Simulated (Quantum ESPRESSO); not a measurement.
**Simulated XPS, UPS and emission spectra of MoSi2**

Wanted: projected DOS of MoSi2, weighted into photoemission and X-ray emission spectra, at several levels of theory.

Program: Quantum ESPRESSO 7.5. Level of theory: DFT, PBE, plane waves, ultrasoft GBRV pseudopotentials, scalar-relativistic, in the first sound run; inputs show where later runs differ. Results are calculated unless marked as measured.

The database entry behind the starting cell is an old determination (1927), so it need not match the best structure at ambient conditions.

## 1. The starting structure

It takes space group I4/mmm (No. 139, tetragonal). Conventional cell: a = 3.200 Å, b = 3.200 Å, c = 7.861 Å, α = 90.00°, β = 90.00°, γ = 90.00°. Mo has 10 Si at 2.62 Å nearest. Si has 5 Si at 2.61 to 2.63 Å and 5 Mo at 2.62 Å nearest. Farther neighbours are not listed.

## 2. The base run: self-consistent run

First the self-consistent run; potential, DOS and bands follow from it in later steps.

File scf.in:

```
&control
  calculation = 'scf'
  prefix = 'pes'
  outdir = './tmp'
  pseudo_dir = './pp'
  tprnfor = .true.
  tstress = .true.
/
&system
  ibrav = 0
  nat = 3
  ntyp = 2
  ecutwfc = 40.0
  ecutrho = 200.0
  occupations = 'smearing'
  nbnd = 21
  smearing = 'fd'
  degauss = 0.00367
/
&electrons
  conv_thr = 1.8e-08
  mixing_beta = 0.5
  electron_maxstep = 120
/
ATOMIC_SPECIES
Mo 95.9500 mo_pbe_v1.uspp.F.UPF
Si 28.0850 si_pbe_v1.uspp.F.UPF
CELL_PARAMETERS angstrom
 -1.600000000 1.600000000 3.930500000
 1.600000000 -1.600000000 3.930500000
 1.600000000 1.600000000 -3.930500000
ATOMIC_POSITIONS crystal
Mo 0.000000000 0.000000000 0.000000000
Si 0.667000000 0.667000000 0.000000000
Si 0.333000000 0.333000000 0.000000000
K_POINTS automatic
16 16 16 0 0 0
```

The run is started by

```
$ OMP_NUM_THREADS=1 mpirun -n 4 pw.x -nk 4 -in scf.in > scf.out
```

Output:

```text
Program PWSCF v.7.5 starts

     This program is part of the open-source Quantum ESPRESSO suite
     for quantum simulation of materials; please cite
         "P. Giannozzi et al., J. Phys.:Condens. Matter 21 395502 (2009);
         "P. Giannozzi et al., J. Phys.:Condens. Matter 29 465901 (2017);
         "P. Giannozzi et al., J. Chem. Phys. 152 154105 (2020);
          URL
     in publications or presentations arising from this work. More details at

     Parallel version (MPI & OpenMP), running on       4 processor cores
     Number of MPI processes:                 4
     Threads/MPI process:                     1

     MPI processes distributed on     1 nodes
     27425 MiB available memory on the printing compute node when the environment starts

     Current dimensions of program PWSCF are:
     Max number of different atomic species (ntypx) = 10
     Max number of k-points (npk) =  40000
     Max angular momentum in pseudopotentials (lmaxx) =  4
     Message from routine setup:
     using ibrav=0 with symmetry is DISCOURAGED, use correct ibrav instead

     K-points division:     npool     =       4
     Subspace diagonalization in iterative solution of the eigenvalue problem:
     a serial algorithm will be used

     G-vector sticks info
     --------------------
     sticks:   dense  smooth     PW     G-vecs:    dense   smooth      PW
     Sum        1015     809    313                13013     9269    2235

     Using Slab Decomposition

     bravais-lattice index     =            0
     lattice parameter (alat)  =       8.5705  a.u.
     unit-cell volume          =     271.6091 (a.u.)^3
     number of atoms/cell      =            3
     number of atomic types    =            2
     number of electrons       =        22.00
     number of Kohn-Sham states=           21
     kinetic-energy cutoff     =      40.0000  Ry
     charge density cutoff     =     200.0000  Ry
     scf convergence threshold =      1.8E-08
     mixing beta               =       0.5000
     number of iterations used =            8  plain     mixing
     Exchange-correlation= SLA  PW   PBE  PBE
                           (   1   4   3   4   0   0   0)

     celldm(1)=   8.570451  celldm(2)=   0.000000  celldm(3)=   0.000000
     celldm(4)=   0.000000  celldm(5)=   0.000000  celldm(6)=   0.000000

     crystal axes: (cart. coord. in units of alat)
               a(1) = (  -0.352789   0.352789   0.866649 )
               a(2) = (   0.352789  -0.352789   0.866649 )
               a(3) = (   0.352789   0.352789  -0.866649 )

     reciprocal axes: (cart. coord. in units 2 pi/alat)
               b(1) = ( -0.000000  1.417277  0.576935 )
               b(2) = (  1.417277 -0.000000  0.576935 )
               b(3) = (  1.417277  1.417277  0.000000 )

     PseudoPot. # 1 for Mo read from file:
     ./pp/mo_pbe_v1.uspp.F.UPF
     Pseudo is Ultrasoft + core correction, Zval = 14.0
     Generated by new atomic code, or converted to UPF format
     Using radial grid of  889 points,  6 beta functions with:
                l(1) =   0
                l(2) =   0
                l(3) =   1
                l(4) =   1
                l(5) =   2
                l(6) =   2
     Q(r) pseudized with  6 coefficients,  rinner =    1.000   1.000   1.000
                                                       1.000   1.000

     PseudoPot. # 2 for Si read from file:
     ./pp/si_pbe_v1.uspp.F.UPF
     Pseudo is Ultrasoft + core correction, Zval =  4.0
     Generated by new atomic code, or converted to UPF format
     Using radial grid of  899 points,  6 beta functions with:
                l(1) =   0
                l(2) =   0
                l(3) =   1
                l(4) =   1
                l(5) =   2
                l(6) =   2
     Q(r) pseudized with  8 coefficients,  rinner =    0.900   0.900   0.900
                                                       0.900   0.900

     atomic species   valence    mass     pseudopotential
     Mo               14.00    95.95000     Mo( 1.00)
     Si                4.00    28.08500     Si( 1.00)

     16 Sym. Ops., with inversion, found

   Cartesian axes

     site n.     atom                  positions (alat units)
         1        Mo     tau(   1) = (   0.0000000   0.0000000   0.0000000  )
         2        Si     tau(   2) = (  -0.0000000  -0.0000000   1.1561091  )
         3        Si     tau(   3) = (   0.0000000   0.0000000   0.5771879  )

     number of k points=   349  Fermi-Dirac smearing, width (Ry)=  0.0037

     Number of k-points >= 100: set verbosity='high' to print them.

     Dense  grid:    13013 G-vectors     FFT dimensions: (  40,  40,  40)

     Smooth grid:     9269 G-vectors     FFT dimensions: (  36,  36,  36)

     Estimated max dynamical RAM per process >      56.53 MB

     Estimated total dynamical RAM >     216.61 MB

     Initial potential from superposition of free atoms

     starting charge      21.9976, renormalised to      22.0000
     Starting wfcs are   21 randomized atomic wfcs

     total cpu time spent up to now is        2.5 secs

     per-process dynamical memory:    52.6 Mb

     Self-consistent Calculation

     iteration #  1     ecut=    40.00 Ry     beta= 0.50
     Davidson diagonalization with overlap
     ethr =  1.00E-02,  avg # of iterations =  4.7

     Threshold (ethr) on eigenvalues was too large:
     Diagonalizing with lowered threshold

     Davidson diagonalization with overlap
     ethr =  2.81E-04,  avg # of iterations =  2.5

     total cpu time spent up to now is       15.6 secs

     total energy              =    -158.62998141 Ry
     estimated scf accuracy    <       0.06122959 Ry

     iteration #  2     ecut=    40.00 Ry     beta= 0.50
     Davidson diagonalization with overlap
     ethr =  2.78E-04,  avg # of iterations =  1.9

     total cpu time spent up to now is       20.8 secs

     total energy              =    -158.63283113 Ry
     estimated scf accuracy    <       0.03473399 Ry

     iteration #  3     ecut=    40.00 Ry     beta= 0.50
     Davidson diagonalization with overlap
     ethr =  1.58E-04,  avg # of iterations =  1.5

     total cpu time spent up to now is       26.0 secs

     total energy              =    -158.63960791 Ry
     estimated scf accuracy    <       0.00667164 Ry

     iteration #  4     ecut=    40.00 Ry     beta= 0.50
     Davidson diagonalization with overlap
     ethr =  3.03E-05,  avg # of iterations =  2.0

     total cpu time spent up to now is       31.3 secs

     total energy              =    -158.64053031 Ry
     estimated scf accuracy    <       0.00010637 Ry

     iteration #  5     ecut=    40.00 Ry     beta= 0.50
     Davidson diagonalization with overlap
     c_bands:  1 eigenvalues not converged
     ethr =  4.84E-07,  avg # of iterations =  5.1

     total cpu time spent up to now is       38.4 secs

     total energy              =    -158.64056821 Ry
     estimated scf accuracy    <       0.00000946 Ry

     iteration #  6     ecut=    40.00 Ry     beta= 0.50
     Davidson diagonalization with overlap
     ethr =  4.30E-08,  avg # of iterations =  2.2

     total cpu time spent up to now is       44.0 secs

     total energy              =    -158.64056931 Ry
     estimated scf accuracy    <       0.00000010 Ry

     iteration #  7     ecut=    40.00 Ry     beta= 0.50
     Davidson diagonalization with overlap
     ethr =  4.35E-10,  avg # of iterations =  3.7

     total cpu time spent up to now is       51.4 secs

     End of self-consistent calculation

     Number of k-points >= 100: set verbosity='high' to print the bands.

     the Fermi energy is    16.0515 ev

!    total energy              =    -158.64056940 Ry
     estimated scf accuracy    <       0.00000001 Ry
     smearing contrib. (-TS)   =      -0.00016969 Ry
     internal energy E=F+TS    =    -158.64039971 Ry

     The total energy is F=E-TS. E is the sum of the following terms:
     one-electron contribution =     -34.74157984 Ry
     hartree contribution      =      29.93801500 Ry
     xc contribution           =     -28.33627391 Ry
     ewald contribution        =    -125.50056096 Ry

     convergence has been achieved in   7 iterations

     Forces acting on atoms (cartesian axes, Ry/au):

     atom    1 type  1   force =     0.00000000    0.00000000   -0.00000000
     atom    2 type  2   force =    -0.00000000   -0.00000000   -0.01088322
     atom    3 type  2   force =     0.00000000    0.00000000    0.01088322

     Total force =     0.015391     Total SCF correction =     0.000007

     Computing stress (Cartesian axis) and pressure

          total   stress  (Ry/bohr**3)                   (kbar)     P=       19.93
   0.00016300  -0.00000000  -0.00000000           23.98       -0.00       -0.00
  -0.00000000   0.00016300  -0.00000000           -0.00       23.98       -0.00
  -0.00000000  -0.00000000   0.00008036           -0.00       -0.00       11.82

     XML data file, charge density, pseudopotentials, collected wavefunctions

     Called by init_run:

     Called by electrons:

     Called by c_bands:

     Called by *egterg:

     Called by h_psi:
                                        0.00s GPU  (    2873 calls)

     General routines

     Parallel routines

=------------------------------------------------------------------------------=
   JOB DONE.
=------------------------------------------------------------------------------=
```

Run time: 54 s. Hardware: 4 MPI ranks of Arm Neoverse V1, shared host; 3.6 min of CPU time.

Numbers from this step:

```
free energy  : -2158.4149 eV
Fermi energy : 16.05 eV
pressure     : 1.993 GPa
```

The run ends at a pressure of 1.99 GPa, with forces up to 0.28 eV/Å.

(Part 1 of 14 ends here.)

[Logs are printed without paths, hosts, clocks, repeated set-up lines and the standing remarks that a program may print on its own settings, such as how far it seeks lower states.]

[Hosts, paths, dates, database ids (printed as entryN), source tags and the programs' standing remarks are cut or masked in the printed files.]

[Maps of the electrostatic potential energy from the unnamed code leave out the sawtooth potential of an applied field or a dipole correction, so their vacuum need not be flat; work functions include it.]

[Peak lists hold at most the 14 tallest peaks of each spectrum; further lines can be left out.]
